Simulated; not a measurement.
Records of electronic-structure calculations.

```
! title: The 3-layer bismuthene (AB) under a gate
! method: plane-wave DFT, PBE-D3(BJ), built-in PAW (and 1 further level or step)
! program: unnamed code
! settings of one run: cutoff 420 eV, 48×48×1 k-mesh, Fermi-Dirac occupations, smearing width 0.05 eV, 3 layers, stack 3-layer bismuthene (AB), gates one, above, added electrons 0, PAW set soft 2, distance from the layer to a gate 6 Å
! cost: 10 runs, 1.7 h in all on 4 threads of Arm Neoverse V1, shared host (the runs of this entry)
! notes: The program’s warnings: xc potential rough in thin density. Spin-orbit coupling is left out, which matters for the bands of elements this heavy.
! gap with uncharged gates: none
! gate voltage at 6×10¹³ holes per cm²: -5.21 V
! gate voltage at 6×10¹³ electrons per cm²: +4.82 V
! total capacitance near 4×10¹³ holes per cm²: 1.83 µF/cm²
CELL_PARAMETERS angstrom
4.36816 0.00000 0.00000
-2.18408 3.78294 0.00000
0.00000 0.00000 52.36300
ATOMIC_POSITIONS crystal
Bi 0.66667 0.33333 0.39341
Bi 0.33333 0.66667 0.42596
Bi 0.00000 0.00000 0.47352
Bi 0.66667 0.33333 0.50602
Bi 0.66667 0.33333 0.57399
Bi 0.33333 0.66667 0.60659
```

[Logs are printed without paths, hosts, clocks, repeated set-up lines and the standing remarks that a program may print on its own settings, such as how far it seeks lower states.]

[Hosts, paths, dates, database ids (printed as entryN), source tags and the programs' standing remarks are cut or masked in the printed files.]

[Maps of the electrostatic potential energy from the program leave out the sawtooth potential of an applied field or a dipole correction, so their vacuum need not be flat; planar profiles and work functions include it.]
